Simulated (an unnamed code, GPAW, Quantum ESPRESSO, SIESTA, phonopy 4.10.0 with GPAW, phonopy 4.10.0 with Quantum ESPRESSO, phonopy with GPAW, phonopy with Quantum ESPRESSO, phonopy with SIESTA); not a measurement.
## CuSi3 (Fm-3m): frozen phonons in the unit cell

Is this structure of CuSi3 (Fm-3m) stable at the zone centre, and do the programs agree?

Program: Quantum ESPRESSO 7.5. Level of theory: DFT LDA, scalar-relativistic, plane waves, JTH PAW pseudopotentials (first level). Results are calculated unless marked as measured.

Report form: the programs' logs are mostly left out.

The structure was built from a prototype and need not be the compound's stable phase.

In doubt: a PseudoDojo file used here is known to give poor structures and forces (step 10), which bears on pressures, cells, forces and phonons.

## (1) Starting point

Symmetry: Fm-3m, No. 225, cubic system. Conventional cell: a = 6.023 Å, b = 6.023 Å, c = 6.023 Å, α = 90.00°, β = 90.00°, γ = 90.00°. Nearest to Cu lie 14 Si at 2.61 to 3.01 Å. Si has 8 Si at 2.61 Å and 6 Cu at 3.01 Å nearest. Nearest to Si lie 4 Cu at 2.61 Å and 4 Si at 2.61 Å. Farther neighbours are not listed.

As a file:

```cif
data_structure
_symmetry_space_group_name_H-M 'P 1'
_symmetry_Int_Tables_number 1
_cell_length_a 4.2589
_cell_length_b 4.2589
_cell_length_c 4.2589
_cell_angle_alpha 60.000
_cell_angle_beta 60.000
_cell_angle_gamma 60.000
_cell_volume 54.62
loop_
_atom_site_label
_atom_site_type_symbol
_atom_site_fract_x
_atom_site_fract_y
_atom_site_fract_z
_atom_site_occupancy
Cu1 Cu 0.00000 0.00000 0.00000 1
Si2 Si 0.50000 0.50000 0.50000 1
Si3 Si 0.75000 0.75000 0.75000 1
Si4 Si 0.25000 0.25000 0.25000 1
```

## (2) A probe with smearing

A cheap run with smearing and empty bands tells whether the crystal has a gap, which sets the smearing width and the k meshes later on.

This step: DFT PBEsol, scalar-relativistic, plane waves, PAW; PAW set soft_1 (unnamed code).

input.yaml reads:

```yaml
crystal:
  lattice:
    - [-3.01151133, 0.0, 3.01151133]
    - [0.0, 3.01151133, 3.01151133]
    - [-3.01151133, 3.01151133, 0.0]
  atoms:
    - { symbol: Cu, position: [0.0, 0.0, 0.0] }
    - { symbol: Si, position: [0.5, 0.5, 0.5] }
    - { symbol: Si, position: [0.75, 0.75, 0.75] }
    - { symbol: Si, position: [0.25, 0.25, 0.25] }
kpoints:
  mp_grid: { grid: [6, 6, 6] }
hamiltonian:
  xc: pbesol
  pseudopotentials: { kind: paw, paw: { folder: soft_1 }, xc_functional: pbe }
scf:
  occupations: { method: gaussian, width: 0.1 }
output:
  forces: true
  stress: true
  eigenvalues: true
```

The run is started by

```console
> dft run input.yaml --threads 4 --pin off --max-ram 9216MiB --backend cpu --events-out ev --progress --plain --runs-dir out
```

Wall time 0.48 s (4 threads of Arm Neoverse V2, shared host); peak memory 0.31 GiB.

Numbers from this step:

* pressure: 0.7616 GPa
* volume per atom: 13.66 Å³
* gap on the k-mesh: 0 eV

No gap opens on this mesh, so smearing is kept; the start stands at 0.76 GPa.

## (3) Relaxing the cell, Quantum ESPRESSO LDA

A level has its own equilibrium cell, which is sought here; levels that aren't relaxed below take the first one's cell. Plane waves with JTH PAW potentials: the basis doesn't move with the atoms and converges with the cutoff.

This step: DFT LDA, scalar-relativistic, plane waves, JTH PAW pseudopotentials (Quantum ESPRESSO 7.5).

relax.py reads:

```python
import os
import numpy as np
from ase.io import read, write
from ase.calculators.espresso import Espresso, EspressoProfile
from ase.constraints import FixSymmetry
from ase.optimize import BFGS
from ase.filters import FrechetCellFilter

def calculator(label):
    return Espresso(profile=EspressoProfile(command='mpirun -n 4 pw.x -nk 4', pseudo_dir=os.path.abspath('pseudo')), directory=label,
                    pseudopotentials={'Cu': 'Cu.upf', 'Si': 'Si.upf'}, kpts=(12, 12, 12),
                    input_data=dict(ecutwfc=68.0, ecutrho=340.0, occupations='smearing', smearing='fd', degauss=0.00735, conv_thr=1e-10,
                                    mixing_beta=0.7, electron_maxstep=200, tprnfor=True, tstress=True))

atoms = read('POSCAR')
atoms.set_constraint(FixSymmetry(atoms, symprec=1e-3))
atoms.calc = calculator('relax')
opt = BFGS(FrechetCellFilter(atoms), trajectory='relax.traj')
if not opt.run(fmax=0.002, steps=80):
    raise RuntimeError('relaxation not converged')
print('cell', atoms.cell.cellpar().round(4), 'volume per atom', round(atoms.get_volume() / len(atoms), 4))
```

POSCAR reads:

```
Cu Si
 1.0000000000000000
    -3.0115113299999998    0.0000000000000000    3.0115113299999998
     0.0000000000000000    3.0115113299999998    3.0115113299999998
    -3.0115113299999998    3.0115113299999998    0.0000000000000000
 Cu  Si 
   1   3
Direct
 -0.0000000000000000  0.0000000000000000 -0.0000000000000000
  0.5000000000000000  0.5000000000000000  0.5000000000000000
  0.7499999999999999  0.7499999999999999  0.7500000000000001
  0.2500000000000000  0.2500000000000000  0.2500000000000000
```

The run is started by

```console
> python relax.py
```

The steps of the relaxation:

```
step  energy less that of the first step (eV)  volume (Å³)
   1                                   0.0000        54.62
   2                                  -0.0009        54.53
   3                                  -0.0049        53.79
   4                                  -0.0049        53.68
```

```
conventional cell, symmetrised  before  after  change
                         a (Å)   6.023  5.988  -0.6 %
                         b (Å)   6.023  5.988  -0.6 %
                         c (Å)   6.023  5.988  -0.6 %
              volume (Å³/atom)   13.66  13.42  -1.7 %
```

The relaxed structure:

```
CELL_PARAMETERS angstrom
-2.99415 0.00000 2.99415
0.00000 2.99415 2.99415
-2.99415 2.99415 0.00000
ATOMIC_POSITIONS crystal
Cu 0.00000 0.00000 0.00000
Si 0.50000 0.50000 0.50000
Si 0.75000 0.75000 0.75000
Si 0.25000 0.25000 0.25000
```

Worked out from the results:

| Quantity | Value |
| --- | --- |
| volume per atom | 13.42 Å³ |

The cutoff is raised for this step, since the stress converges more slowly than the forces and a low one would shrink the cell.

## (4) Forces on displaced atoms, Quantum ESPRESSO LDA (own cell)

At the zone centre all cells move alike, so single atoms of the unit cell are moved, by 0.01 Å along the few directions that symmetry leaves unlike.

forces.py reads:

```python
import os
import numpy as np
from ase.io import read, write
from ase.calculators.espresso import Espresso, EspressoProfile
from glob import glob

def calculator(label):
    return Espresso(profile=EspressoProfile(command='mpirun -n 4 pw.x -nk 4', pseudo_dir=os.path.abspath('pseudo')), directory=label,
                    pseudopotentials={'Cu': 'Cu.upf', 'Si': 'Si.upf'}, kpts=(12, 12, 12),
                    input_data=dict(ecutwfc=50.0, ecutrho=250.0, occupations='smearing', smearing='fd', degauss=0.00735, conv_thr=1e-10,
                                    mixing_beta=0.7, electron_maxstep=200, tprnfor=True, tstress=False))

forces = []
for name in sorted(glob('POSCAR-*')):
    atoms = read(name, format='vasp')
    atoms.calc = calculator(name.replace('POSCAR', 'disp'))
    forces.append(atoms.get_forces())
    print(name, 'energy', round(atoms.get_potential_energy(), 6), 'eV  largest force', round(float(abs(forces[-1]).max()), 5), 'eV/A', flush=True)
np.save('forces.npy', np.array(forces))
```

POSCAR reads:

```
Cu Si
 1.0000000000000000
    -2.9941501999999995    0.0000000000000000    2.9941502000000000
     0.0000000000000000    2.9941502000000018    2.9941502000000009
    -2.9941501999999995    2.9941502000000009    0.0000000000000000
 Cu  Si 
   1   3
Direct
  0.0000000000000000  0.0000000000000000 -0.0000000000000000
  0.5000000000000000  0.5000000000000000  0.5000000000000000
  0.7500000000000003  0.7499999999999998  0.7500000000000000
  0.2500000000000000  0.2500000000000000  0.2500000000000000
```

displace.py reads:

```python
import phonopy
from phonopy.interface.calculator import read_crystal_structure, write_supercells_with_displacements

cell, info = read_crystal_structure('POSCAR', interface_mode='vasp')
ph = phonopy.Phonopy(cell, supercell_matrix=[1, 1, 1], primitive_matrix='P')
ph.generate_displacements(distance=0.01)
write_supercells_with_displacements('vasp', ph.supercell, ph.supercells_with_displacements)
ph.save('phonopy_disp.yaml')
print(len(ph.supercells_with_displacements), 'displaced supercells of', len(ph.supercell), 'atoms')
```

The run is started by

```console
> python displace.py
> python forces.py
```

The largest force components lie between 0.016 and 0.023 eV/Å. The forces are taken at 50 Ry, well under the cutoff of the relaxation, so they carry a larger basis error.

## (5) Force constants by phonopy, Quantum ESPRESSO LDA (own cell)

Forces over shifts give the constants, symmetry fills in the rest, and the drift of the forces is removed so that the acoustic modes vanish at Γ.

phonons.py reads:

```python
import numpy as np
import phonopy

ph = phonopy.load('phonopy_disp.yaml', produce_fc=False, is_nac=False)
f = np.load('forces.npy')
ph.forces = f - f.mean(axis=1, keepdims=True)
ph.produce_force_constants()
ph.symmetrize_force_constants()
ph.run_qpoints([[0, 0, 0]])
print('THz', np.round(ph.qpoints.frequencies[0], 3))
ph.set_irreps([0, 0, 0], degeneracy_tolerance=0.05)
ph.show_irreps()
```

The run is started by

```console
> python phonons.py
```

Worked out from the results:

| Item | Value |
| --- | --- |
| highest optical zone-centre mode (no LO-TO term) | 208.4 cm⁻¹ |
| lowest optical zone-centre mode | 128.9 cm⁻¹ |

No LO-TO term; unit eigenvectors of the mass-weighted matrix. The modes at Γ (shares of kinetic energy by element, %):

```
mode  frequency (cm⁻¹)  symmetry  Cu %  Si %
   1               0.0       T1u    43    57
   2               0.0       T1u    43    57
   3               0.0       T1u    43    57
   4             128.9       T1u    57    43
   5             128.9       T1u    57    43
   6             128.9       T1u    57    43
   7             163.7       T2g     0   100
   8             163.7       T2g     0   100
   9             163.7       T2g     0   100
  10             208.4       T1u     0   100
  11             208.4       T1u     0   100
  12             208.4       T1u     0   100
```

Displacements in mode 5 (128.9 cm⁻¹), the largest set to 1:
```
Cu1  1.00  0.00  0.00
Si2 -0.77  0.00  0.00
Si3 -0.75  0.00  0.00
Si4 -0.75  0.00  0.00
```

Displacements in mode 12 (208.4 cm⁻¹), the largest set to 1:
```
Cu1  0.00  0.00  0.01
Si2  0.00  0.28  1.00
Si3  0.00 -0.14 -0.51
Si4  0.00 -0.14 -0.51
```

The lowest optical mode at Γ lies at 129 cm⁻¹.

## (6) Relaxing the cell, GPAW LDA

A level has its own equilibrium cell, which is sought here; levels that aren't relaxed below take the first one's cell. Plane waves don't move with the atoms and converge with the cutoff; the PAW setups add fixed atomic parts.

This step: DFT LDA, scalar-relativistic, plane waves, GPAW PAW setups (GPAW 26.7.0).

relax.py reads:

```python
import os
import numpy as np
from ase.io import read, write
from gpaw import GPAW, PW, FermiDirac
from ase.constraints import FixSymmetry
from ase.optimize import BFGS
from ase.filters import FrechetCellFilter

def calculator(label):
    return GPAW(mode=PW(650), xc='LDA', kpts={'size': (12, 12, 12), 'gamma': True}, occupations=FermiDirac(0.1),
                convergence={'forces': 1e-4, 'density': 1e-7}, maxiter=200, txt=label + '.txt')

atoms = read('POSCAR')
atoms.set_constraint(FixSymmetry(atoms, symprec=1e-3))
atoms.calc = calculator('relax')
opt = BFGS(FrechetCellFilter(atoms), trajectory='relax.traj')
if not opt.run(fmax=0.002, steps=80):
    raise RuntimeError('relaxation not converged')
print('cell', atoms.cell.cellpar().round(4), 'volume per atom', round(atoms.get_volume() / len(atoms), 4))
```

POSCAR is that of step 4.

The run is started by

```console
> mpirun -n 4 gpaw python relax.py
```

The steps of the relaxation:

```
step  energy less that of the first step (eV)  volume (Å³)
   1                                   0.0000        53.68
   2                                  -0.0001        53.71
   3                                  -0.0006        53.90
```

```
conventional cell, symmetrised  before  after  change
                         a (Å)   5.988  5.996  +0.1 %
                         b (Å)   5.988  5.996  +0.1 %
                         c (Å)   5.988  5.996  +0.1 %
              volume (Å³/atom)   13.42  13.48  +0.4 %
```

The relaxed structure:

```cif
data_structure
_symmetry_space_group_name_H-M 'P 1'
_symmetry_Int_Tables_number 1
_cell_length_a 4.2401
_cell_length_b 4.2401
_cell_length_c 4.2401
_cell_angle_alpha 60.000
_cell_angle_beta 60.000
_cell_angle_gamma 60.000
_cell_volume 53.90
loop_
_atom_site_label
_atom_site_type_symbol
_atom_site_fract_x
_atom_site_fract_y
_atom_site_fract_z
_atom_site_occupancy
Cu1 Cu 0.00000 0.00000 0.00000 1
Si2 Si 0.50000 0.50000 0.50000 1
Si3 Si 0.75000 0.75000 0.75000 1
Si4 Si 0.25000 0.25000 0.25000 1
```

Worked out from the results:

```yaml
volume_per_atom: 13.48 Å³
```

Its volume is 0.4 % above that of the first level. The cutoff is raised for this step, since the stress converges more slowly than the forces and a low one would shrink the cell.

## (7) Forces on displaced atoms, GPAW LDA (own cell)

forces.py reads:

```python
import os
import numpy as np
from ase.io import read, write
from gpaw import GPAW, PW, FermiDirac
from glob import glob
from ase.parallel import parprint, world

def calculator(label):
    return GPAW(mode=PW(500), xc='LDA', kpts={'size': (12, 12, 12), 'gamma': True}, occupations=FermiDirac(0.1),
                convergence={'forces': 1e-4, 'density': 1e-7}, maxiter=200, txt=label + '.txt')

forces = []
for name in sorted(glob('POSCAR-*')):
    atoms = read(name, format='vasp')
    atoms.calc = calculator(name.replace('POSCAR', 'disp'))
    forces.append(atoms.get_forces())
    parprint(name, 'energy', round(atoms.get_potential_energy(), 6), 'eV  largest force', round(float(abs(forces[-1]).max()), 5), 'eV/A', flush=True)
if world.rank == 0:
    np.save('forces.npy', np.array(forces))
```

POSCAR reads:

```
Cu Si
 1.0000000000000000
    -2.9982231000000001    0.0000000000000000    2.9982230999999997
     0.0000000000000000    2.9982230999999997    2.9982230999999997
    -2.9982231000000001    2.9982230999999997    0.0000000000000000
 Cu  Si 
   1   3
Direct
 -0.0000000000000000  0.0000000000000000 -0.0000000000000000
  0.5000000000000000  0.5000000000000000  0.5000000000000000
  0.7500000000000000  0.7500000000000000  0.7500000000000000
  0.2500000000000000  0.2500000000000000  0.2500000000000000
```

displace.py is that of step 4.

The run is started by

```console
> python displace.py
> mpirun -n 4 gpaw python forces.py
```

Worked out from the results:

```
net force left over, by displaced cell : 0, 0, 0 eV/Å
```

The largest force components lie between 0.016 and 0.023 eV/Å.

## (8) From forces to phonons, GPAW LDA (own cell)

phonons.py is that of step 5.

The run is started by

```console
> python phonons.py
```

Numbers from this step:

```
highest optical zone-centre mode (no LO-TO term) : 208.2 cm⁻¹
lowest optical zone-centre mode                  : 130.5 cm⁻¹
```

No LO-TO term; unit eigenvectors of the mass-weighted matrix. Modes at Γ, with each element's share of the kinetic energy:

```
mode  frequency (cm⁻¹)  symmetry  Cu %  Si %
   1               0.0       T1u    43    57
   2               0.0       T1u    43    57
   3               0.0       T1u    43    57
   4             130.5       T1u    57    43
   5             130.5       T1u    57    43
   6             130.5       T1u    57    43
   7             164.5       T2g     0   100
   8             164.5       T2g     0   100
   9             164.5       T2g     0   100
  10             208.2       T1u     0   100
  11             208.2       T1u     0   100
  12             208.2       T1u     0   100
```

The highest optical mode goes from 208.4 cm⁻¹ in the first level to 208.2 cm⁻¹, in a cell 0.4 % larger.

## (9) The two compared: Quantum ESPRESSO LDA JTH PAW 50 (own cell) and GPAW LDA 500 (own cell)

Modes are matched by rank at each shared wavevector, so modes of unlike symmetry can be paired where their order differs.

Numbers from this step:

```
root-mean-square difference : 1.02 cm⁻¹
largest difference          : 1.53 cm⁻¹
```

Mode numbers are those of the first run; the acoustic modes at Γ are left out. Frequencies side by side, by row:

```
q (reciprocal lattice)  mode  Quantum ESPRESSO LDA JTH PAW 50 (own cell) (cm⁻¹)  GPAW LDA 500 (own cell) (cm⁻¹)
                 0 0 0     4                                              128.9                           130.5
                 0 0 0     5                                              128.9                           130.5
                 0 0 0     6                                              128.9                           130.5
                 0 0 0     7                                              163.7                           164.5
                 0 0 0     8                                              163.7                           164.5
                 0 0 0     9                                              163.7                           164.5
                 0 0 0    10                                              208.4                           208.2
                 0 0 0    11                                              208.4                           208.2
                 0 0 0    12                                              208.4                           208.2
```

The largest difference on the solved modes is 1.53 cm⁻¹, 0.73 % of the first level's highest frequency.

## (10) The level's own cell, SIESTA PBEsol TZP

A level has its own equilibrium cell, which is sought here; levels that aren't relaxed below take the first one's cell. Strictly confined atomic orbitals (TZP) keep the basis small; forces then carry an error of the basis and a ripple from the real-space grid.

This step: DFT PBEsol, numerical atomic orbitals (TZP), PseudoDojo norm-conserving pseudopotentials converted to PSML (SIESTA 5.4.2).

relax.py reads:

```python
import os
import numpy as np
from ase.io import read, write
from ase.units import Rydberg
from ase.calculators.siesta import Siesta
from ase.calculators.siesta.parameters import Species
from ase.constraints import FixSymmetry
from ase.optimize import BFGS
from ase.filters import FrechetCellFilter

def calculator(label):
    return Siesta(label='siesta', directory=label, command='mpirun -n 4 siesta < PREFIX.fdf > PREFIX.out', xc='PBEsol', basis_set='TZP',
                  energy_shift=0.005 * Rydberg, mesh_cutoff=800 * Rydberg, spin='non-polarized', pseudo_path=os.path.abspath('pseudo'), symlink_pseudos=True,
                  species=[Species(symbol=e, basis_set='TZP', pseudopotential=e + '.psml') for e in ['Cu', 'Si']],
                  fdf_arguments={'kgrid.MonkhorstPack': ['12 0 0 0.0', '0 12 0 0.0', '0 0 12 0.0'], 'SCF.DM.Tolerance': 1e-6, 'MaxSCFIterations': 200, 'SCF.MustConverge': True,
                                 'ElectronicTemperature': '0.1 eV', 'SCF.Mixer.Weight': 0.2, 'SCF.Mixer.History': 8, 'Diag.ParallelOverK': True,
                                 'Grid.CellSampling': ['0.5 0.5 0.0', '0.5 0.0 0.5', '0.0 0.5 0.5']})

atoms = read('POSCAR')
atoms.set_constraint(FixSymmetry(atoms, symprec=1e-3))
atoms.calc = calculator('relax')
opt = BFGS(FrechetCellFilter(atoms), trajectory='relax.traj')
if not opt.run(fmax=0.002, steps=80):
    raise RuntimeError('relaxation not converged')
print('cell', atoms.cell.cellpar().round(4), 'volume per atom', round(atoms.get_volume() / len(atoms), 4))
```

POSCAR reads:

```
Cu Si
 1.0000000000000000
    -2.9941501999999995    0.0000000000000000    2.9941502000000000
     0.0000000000000000    2.9941502000000018    2.9941502000000009
    -2.9941501999999995    2.9941502000000009    0.0000000000000000
 Cu  Si 
   1   3
Direct
  0.0000000000000000  0.0000000000000000 -0.0000000000000000
  0.5000000000000000  0.5000000000000000  0.5000000000000000
  0.7500000000000003  0.7499999999999998  0.7500000000000000
  0.2500000000000000  0.2500000000000000  0.2500000000000000
```

The run is started by

```console
> python relax.py
```

The steps of the relaxation:

```
step  energy less that of the first step (eV)  largest force (eV/Å)  volume (Å³)
   1                                   0.0000                0.0006        53.68
   2                                  -0.0017                0.0007        53.80
   3                                  -0.0091                0.0001        54.88
   4                                  -0.0091                0.0001        54.92
```

```
conventional cell, symmetrised  before  after  change
                         a (Å)   5.988  6.034  +0.8 %
                         b (Å)   5.988  6.034  +0.8 %
                         c (Å)   5.988  6.034  +0.8 %
              volume (Å³/atom)   13.42  13.73  +2.3 %
```

The relaxed structure:

```
Cu Si
1.0
    -3.01690    0.00000    3.01690
     0.00000    3.01690    3.01690
    -3.01690    3.01690    0.00000
Cu Si
1 3
Direct
  0.00000 0.00000 0.00000
  0.50000 0.50000 0.50000
  0.75000 0.75000 0.75000
  0.25000 0.25000 0.25000
```

Numbers from this step:

```yaml
volume_per_atom: 13.73 Å³
```

Its volume is 2.3 % above that of the first level.

(Continued in part 2 of 2.)

[Host names and launcher messages were left out of these logs when they were recorded.]

[Logs are printed without paths, hosts, clocks, repeated set-up lines and the standing remarks that a program may print on its own settings, such as how far it seeks lower states.]

[Hosts, paths, dates, database ids (printed as entryN), source tags and the programs' standing remarks are cut or masked in the printed files.]
